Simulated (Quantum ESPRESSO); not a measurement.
# Band extrema and thermoelectric coefficients of LaP (invented, zincblende type), part 2 of 7

How do electrons and holes move in LaP (invented, zincblende type)? Find the band edges, their curvature and the transport coefficients against doping.

Quantum ESPRESSO 7.5; DFT PBE, scalar-relativistic, plane waves, SSSP efficiency pseudopotentials.

So far, gap on the ground-state mesh (eV): step 2 (a first look on a coarse mesh) 1.42.

## (3) Relaxing the structure

Band edges move by tens of meV for each per cent of volume, so cell and ions are relaxed before anything is read from the bands.

The input, relax.in:

```
&control
   calculation = 'vc-relax'
   prefix = 'x'
   outdir = './tmp'
   pseudo_dir = './pseudo'
   tprnfor = .true.
   tstress = .true.
   forc_conv_thr = 2.0d-05
   etot_conv_thr = 1.0d-07
   nstep = 40
/
&system
   ibrav = 0
   nat = 2
   ntyp = 2
   ecutwfc = 45.0
   ecutrho = 360.0
   occupations = 'fixed'
   nbnd = 10
/
&electrons
   conv_thr = 1.0d-11
   mixing_beta = 0.7
   electron_maxstep = 100
/
&ions
/
&cell
   press_conv_thr = 0.1
/
ATOMIC_SPECIES
 La    138.9055  La.upf
 P      30.9738  P.upf
CELL_PARAMETERS angstrom
     0.000000000    3.660400000    3.660400000
     3.660400000    0.000000000    3.660400000
     3.660400000    3.660400000    0.000000000
ATOMIC_POSITIONS crystal
 La     0.000000000   0.000000000   0.000000000
 P      0.250000000   0.250000000   0.250000000
K_POINTS automatic
 6 6 6 0 0 0
```

The run is started by

```bash
> OMP_NUM_THREADS=1 mpirun -n 4 pw.x -nk 4 -in relax.in > relax.out
```

Log:

```text
[banner, memory and clock lines left out]
Program PWSCF v.7.5

     file La.upf: wavefunction(s)  6S 0P 5D 0D 4F 0F renormalized
     Message from routine setup:
     using ibrav=0 with symmetry is DISCOURAGED, use correct ibrav instead

     G-vector sticks info

     bravais-lattice index     =            0
     lattice parameter (alat)  =       9.7823  a.u.
     unit-cell volume          =     661.9303 (a.u.)^3
     number of atoms/cell      =            2
     number of atomic types    =            2
     number of electrons       =        16.00
     number of Kohn-Sham states=           10
     kinetic-energy cutoff     =      45.0000  Ry
     charge density cutoff     =     360.0000  Ry
     scf convergence threshold =      1.0E-11
     mixing beta               =       0.7000
     number of iterations used =            8  plain     mixing
     energy convergence thresh.=      1.0E-07
     force convergence thresh. =      2.0E-05
     press convergence thresh. =      1.0E-01
     Exchange-correlation= PBE
                           (   1   4   3   4   0   0   0)
     nstep                     =           40

     celldm(1)=   9.782332  celldm(2)=   0.000000  celldm(3)=   0.000000
     celldm(4)=   0.000000  celldm(5)=   0.000000  celldm(6)=   0.000000

     crystal axes: (cart. coord. in units of alat)
               a(1) = (   0.000000   0.707107   0.707107 )
               a(2) = (   0.707107   0.000000   0.707107 )
               a(3) = (   0.707107   0.707107   0.000000 )

     reciprocal axes: (cart. coord. in units 2 pi/alat)
               b(1) = ( -0.707107  0.707107  0.707107 )
               b(2) = (  0.707107 -0.707107  0.707107 )
               b(3) = (  0.707107  0.707107 -0.707107 )

     PseudoPot. # 1 for La read from file:
     ./pseudo/La.upf
     Pseudo is Projector augmented-wave + core cor, Zval = 11.0
     Shape of augmentation charge: BESSEL
     Using radial grid of 1101 points,  8 beta functions with:
                l(1) =   0
                l(2) =   0
                l(3) =   1
                l(4) =   1
                l(5) =   2
                l(6) =   2
                l(7) =   3
                l(8) =   3
     Q(r) pseudized with 0 coefficients

     PseudoPot. # 2 for P  read from file:
     ./pseudo/P.upf
     Pseudo is Ultrasoft + core correction, Zval =  5.0
     Using radial grid of 1147 points,  6 beta functions with:
                l(1) =   0
                l(2) =   0
                l(3) =   1
                l(4) =   1
                l(5) =   2
                l(6) =   2
     Q(r) pseudized with 0 coefficients

     atomic species   valence    mass     pseudopotential
     La               11.00   138.90550     La( 1.00)
     P                 5.00    30.97380     P ( 1.00)

     24 Sym. Ops. (no inversion) found

   Cartesian axes

     site n.     atom                  positions (alat units)
         1        La     tau(   1) = (   0.0000000   0.0000000   0.0000000  )
         2        P      tau(   2) = (   0.3535534   0.3535534   0.3535534  )

     number of k points=    16
                       cart. coord. in units 2pi/alat
        k(    1) = (   0.0000000   0.0000000   0.0000000), wk =   0.0092593
        k(    2) = (   0.1178511   0.1178511  -0.1178511), wk =   0.0740741
        k(    3) = (   0.2357023   0.2357023  -0.2357023), wk =   0.0740741
        k(    4) = (  -0.3535534  -0.3535534   0.3535534), wk =   0.0370370
        k(    5) = (   0.2357023   0.0000000  -0.0000000), wk =   0.0555556
        k(    6) = (   0.3535534   0.1178511  -0.1178511), wk =   0.2222222
        k(    7) = (  -0.2357023  -0.4714045   0.4714045), wk =   0.2222222
        k(    8) = (  -0.1178511  -0.3535534   0.3535534), wk =   0.2222222
        k(    9) = (   0.0000000  -0.2357023   0.2357023), wk =   0.1111111
        k(   10) = (   0.4714045   0.0000000  -0.0000000), wk =   0.0555556
        k(   11) = (  -0.1178511  -0.5892557   0.5892557), wk =   0.2222222
        k(   12) = (  -0.0000000  -0.4714045   0.4714045), wk =   0.1111111
        k(   13) = (  -0.7071068   0.0000000   0.0000000), wk =   0.0277778
        k(   14) = (  -0.2357023  -0.4714045   0.7071068), wk =   0.2222222
        k(   15) = (  -0.1178511  -0.3535534   0.5892557), wk =   0.2222222
        k(   16) = (  -0.7071068   0.2357023   0.0000000), wk =   0.1111111

     Dense  grid:    76393 G-vectors     FFT dimensions: (  60,  60,  60)

     Smooth grid:    26933 G-vectors     FFT dimensions: (  45,  45,  45)

     Initial potential from superposition of free atoms

     starting charge      15.9913, renormalised to      16.0000

     negative rho (up, down):  3.758E-05 0.000E+00
     Starting wfcs are   36 randomized atomic wfcs
     Checking if some PAW data can be deallocated...

     per-process dynamical memory:    69.8 Mb

     Self-consistent Calculation

     iteration #  1     ecut=    45.00 Ry     beta= 0.70
     Davidson diagonalization with overlap
     ethr =  1.00E-02,  avg # of iterations =  1.1

     negative rho (up, down):  2.783E-04 0.000E+00

     total energy              =    -472.21948299 Ry
     estimated scf accuracy    <       0.33435156 Ry

     iteration #  2     ecut=    45.00 Ry     beta= 0.70
     Davidson diagonalization with overlap
     ethr =  2.09E-03,  avg # of iterations =  5.6

     total energy              =    -471.80574900 Ry
     estimated scf accuracy    <       2.40917903 Ry

     iteration #  3     ecut=    45.00 Ry     beta= 0.70
     Davidson diagonalization with overlap
     ethr =  2.09E-03,  avg # of iterations =  4.6

     total energy              =    -472.36762225 Ry
     estimated scf accuracy    <       0.08041263 Ry

     iteration #  4     ecut=    45.00 Ry     beta= 0.70
     Davidson diagonalization with overlap
     ethr =  5.03E-04,  avg # of iterations =  5.0

     total energy              =    -472.38064394 Ry
     estimated scf accuracy    <       0.02521721 Ry

     iteration #  5     ecut=    45.00 Ry     beta= 0.70
     Davidson diagonalization with overlap
     ethr =  1.58E-04,  avg # of iterations =  3.3

     negative rho (up, down):  1.384E-05 0.000E+00

     total energy              =    -472.38237767 Ry
     estimated scf accuracy    <       0.00897060 Ry

     iteration #  6     ecut=    45.00 Ry     beta= 0.70
     Davidson diagonalization with overlap
     ethr =  5.61E-05,  avg # of iterations =  3.3

     negative rho (up, down):  3.956E-05 0.000E+00

     total energy              =    -472.38089083 Ry
     estimated scf accuracy    <       0.00519130 Ry

     iteration #  7     ecut=    45.00 Ry     beta= 0.70
[...]
Q(r) pseudized with 0 coefficients

     PseudoPot. # 2 for P  read from file:
     ./pseudo/P.upf
     Pseudo is Ultrasoft + core correction, Zval =  5.0
     Using radial grid of 1147 points,  6 beta functions with:
                l(1) =   0
                l(2) =   0
                l(3) =   1
                l(4) =   1
                l(5) =   2
                l(6) =   2
     Q(r) pseudized with 0 coefficients

     atomic species   valence    mass     pseudopotential
     La               11.00   138.90550     La( 1.00)
     P                 5.00    30.97380     P ( 1.00)

     24 Sym. Ops. (no inversion) found

   Cartesian axes

     site n.     atom                  positions (alat units)
         1        La     tau(   1) = (  -0.0000000   0.0000000   0.0000000  )
         2        P      tau(   2) = (   0.3201148   0.3201148   0.3201148  )

     number of k points=    16
                       cart. coord. in units 2pi/alat
[...]
k(    9) = (  -0.0000000  -0.2603233   0.2603233), wk =   0.1111111
        k(   10) = (   0.5206466   0.0000000   0.0000000), wk =   0.0555556
        k(   11) = (  -0.1301616  -0.6508082   0.6508082), wk =   0.2222222
        k(   12) = (  -0.0000000  -0.5206466   0.5206466), wk =   0.1111111
        k(   13) = (  -0.7809698  -0.0000000  -0.0000000), wk =   0.0277778
        k(   14) = (  -0.2603233  -0.5206466   0.7809698), wk =   0.2222222
        k(   15) = (  -0.1301616  -0.3904849   0.6508082), wk =   0.2222222
        k(   16) = (  -0.7809698   0.2603233   0.0000000), wk =   0.1111111

     Dense  grid:    56833 G-vectors     FFT dimensions: (  54,  54,  54)

     Smooth grid:    19987 G-vectors     FFT dimensions: (  40,  40,  40)

     Initial potential from superposition of free atoms

     starting charge      15.9913, renormalised to      16.0000

[...]
Starting wfcs are   36 randomized atomic wfcs
     Checking if some PAW data can be deallocated...

     per-process dynamical memory:    66.4 Mb

     Self-consistent Calculation

[...]
c_bands:  1 eigenvalues not converged
     c_bands:  2 eigenvalues not converged
     c_bands:  2 eigenvalues not converged
     c_bands:  3 eigenvalues not converged
[...]
total energy              =    -472.44026764 Ry
[...]
iteration # 25     ecut=    45.00 Ry     beta= 0.70
     Davidson diagonalization with overlap
     ethr =  8.41E-11,  avg # of iterations =  4.6

[...]
total energy              =    -472.44026764 Ry
     estimated scf accuracy    <          2.7E-10 Ry

     iteration # 26     ecut=    45.00 Ry     beta= 0.70
     Davidson diagonalization with overlap
     ethr =  1.70E-12,  avg # of iterations =  5.8

[...]
total energy              =    -472.44026764 Ry
     estimated scf accuracy    <          1.8E-11 Ry

     iteration # 27     ecut=    45.00 Ry     beta= 0.70
     Davidson diagonalization with overlap
     ethr =  1.14E-13,  avg # of iterations = 13.4

     negative rho (up, down):  8.815E-05 0.000E+00

     total energy              =    -472.44026764 Ry
     estimated scf accuracy    <          4.5E-09 Ry

     iteration # 28     ecut=    45.00 Ry     beta= 0.70
     Davidson diagonalization with overlap
     ethr =  1.14E-13,  avg # of iterations = 13.6

     negative rho (up, down):  8.813E-05 0.000E+00

     total energy              =    -472.44026764 Ry
     estimated scf accuracy    <          1.3E-10 Ry

     iteration # 29     ecut=    45.00 Ry     beta= 0.70
     Davidson diagonalization with overlap
     ethr =  1.14E-13,  avg # of iterations =  1.6

     negative rho (up, down):  8.813E-05 0.000E+00

     total energy              =    -472.44026764 Ry
     estimated scf accuracy    <          1.1E-10 Ry

     iteration # 30     ecut=    45.00 Ry     beta= 0.70
     Davidson diagonalization with overlap
     ethr =  1.14E-13,  avg # of iterations =  5.1

     negative rho (up, down):  8.814E-05 0.000E+00

     total energy              =    -472.44026764 Ry
     estimated scf accuracy    <          4.0E-12 Ry

     iteration # 31     ecut=    45.00 Ry     beta= 0.70
     Davidson diagonalization with overlap
     ethr =  1.00E-13,  avg # of iterations =  1.6

     negative rho (up, down):  8.814E-05 0.000E+00

     total energy              =    -472.44026764 Ry
     estimated scf accuracy    <          2.6E-13 Ry

     iteration # 32     ecut=    45.00 Ry     beta= 0.70
     Davidson diagonalization with overlap
     ethr =  1.00E-13,  avg # of iterations =  1.2

     negative rho (up, down):  8.814E-05 0.000E+00

     End of self-consistent calculation

          k = 0.0000 0.0000 0.0000 (  2445 PWs)   bands (ev):

[...]
k = 0.1302 0.1302-0.1302 (  2535 PWs)   bands (ev):

[...]
k = 0.2603 0.2603-0.2603 (  2497 PWs)   bands (ev):

[...]
k =-0.3905-0.3905 0.3905 (  2512 PWs)   bands (ev):

[...]
k = 0.2603 0.0000 0.0000 (  2541 PWs)   bands (ev):

[...]
k = 0.3905 0.1302-0.1302 (  2514 PWs)   bands (ev):

[...]
k =-0.2603-0.5206 0.5206 (  2496 PWs)   bands (ev):

[...]
k =-0.1302-0.3905 0.3905 (  2497 PWs)   bands (ev):

[...]
k =-0.0000-0.2603 0.2603 (  2511 PWs)   bands (ev):

   -26.1674  -9.9899  -9.8808  -9.8463  -2.3494   4.2498   4.6990   4.7591
     8.1153   8.1241

          k = 0.5206 0.0000 0.0000 (  2494 PWs)   bands (ev):

   -26.1612 -10.0734  -9.8987  -9.8987  -2.1167   3.8427   5.2767   5.2767
     7.2822   8.3722

          k =-0.1302-0.6508 0.6508 (  2500 PWs)   bands (ev):

   -26.1576 -10.1174  -9.9369  -9.9078  -1.9870   3.9973   5.3929   5.4450
     7.3363   8.3107

          k =-0.0000-0.5206 0.5206 (  2512 PWs)   bands (ev):

   -26.1575 -10.0983  -9.9737  -9.8920  -1.9853   4.4182   5.0601   5.2595
     7.3465   8.3126

          k =-0.7810-0.0000-0.0000 (  2498 PWs)   bands (ev):

   -26.1563 -10.1472  -9.9213  -9.9213  -1.9489   3.7922   5.6758   5.6758
     7.3073   8.2852

          k =-0.2603-0.5206 0.7810 (  2492 PWs)   bands (ev):

   -26.1600 -10.0823  -9.9327  -9.8879  -2.0729   4.2189   4.9312   5.2583
     7.6365   8.2326

          k =-0.1302-0.3905 0.6508 (  2494 PWs)   bands (ev):

   -26.1575 -10.1027  -9.9600  -9.9013  -1.9852   4.6167   4.6708   5.4472
     7.3995   8.2704

          k =-0.7810 0.2603 0.0000 (  2520 PWs)   bands (ev):

   -26.1563 -10.1164  -9.9544  -9.9226  -1.9407   4.1893   5.1325   5.6813
     7.2296   8.2509

     highest occupied, lowest unoccupied level (ev):     5.6813    7.2296

!    total energy              =    -472.44026764 Ry
     estimated scf accuracy    <          3.6E-14 Ry

     The total energy is the sum of the following terms:
     one-electron contribution =     -14.42922328 Ry
     hartree contribution      =      13.58141681 Ry
     xc contribution           =     -17.50352088 Ry
     ewald contribution        =     -60.48301471 Ry
     one-center paw contrib.   =    -393.60592558 Ry

     convergence has been achieved in  32 iterations

     negative rho (up, down):  8.814E-05 0.000E+00

     Forces acting on atoms (cartesian axes, Ry/au):

     atom    1 type  1   force =     0.00000000   -0.00000000    0.00000000
     atom    2 type  2   force =     0.00000000   -0.00000000    0.00000000

     Total force =     0.000000     Total SCF correction =     0.000000

     Computing stress (Cartesian axis) and pressure

     negative rho (up, down):  8.814E-05 0.000E+00
          total   stress  (Ry/bohr**3)                   (kbar)     P=       -0.05
  -0.00000033  -0.00000000  -0.00000000           -0.05       -0.00       -0.00
   0.00000000  -0.00000033  -0.00000000            0.00       -0.05       -0.00
  -0.00000000  -0.00000000  -0.00000033           -0.00       -0.00       -0.05

     XML data file, charge density, pseudopotentials, collected wavefunctions
```

Run time: 4.5 min. Hardware: 4 MPI ranks of Arm Neoverse V2, shared host; peak memory 0.27 GiB; 18 min of CPU time.

The steps of the relaxation:

```
step  energy less that of the first step (eV)  largest force (eV/Å)  volume (Å³)
   1                                   0.0000                0.0000        98.09
   2                                  -0.1816                0.0000        94.24
   3                                  -0.4197                0.0000        88.66
   4                                  -0.6790                0.0000        80.71
   5                                  -0.7701                0.0000        70.18
   6                                  -0.7843                0.0000        73.20
   7                                  -0.7846                0.0000        72.82
   8                                  -0.7846                0.0000        72.81
   9                                  -0.7841                0.0000        72.81
```

```
conventional cell, symmetrised  before  after   change
                         a (Å)   7.321  6.628   -9.5 %
                         b (Å)   7.321  6.628   -9.5 %
                         c (Å)   7.321  6.628   -9.5 %
              volume (Å³/atom)   49.04  36.40  -25.8 %
```

Final coordinates:

```
La P
1.0
     0.00000    3.31420    3.31420
     3.31420    0.00000    3.31420
     3.31420    3.31420    0.00000
La P
1 1
Direct
  0.00000 0.00000 0.00000
  0.25000 0.25000 0.25000
```

This step gave:

- free energy: -6427.8773 eV
- energy per atom: -3213.9387 eV
- volume per atom: 36.40 Å³
- pressure: -0.005 GPa
- gap on the ground-state mesh: 1.548 eV

The cell shrank by 25.8 % in volume.

(Continued in part 3 of 7.)

[Launcher and loader lines and one remark on files are left out of these logs.]

[Logs are printed without paths, hosts, clocks, repeated set-up lines and the standing remarks that a program may print on its own settings, such as how far it seeks lower states.]

[Hosts, paths, dates, database ids (printed as entryN), source tags and the programs' standing remarks are cut or masked in the printed files.]
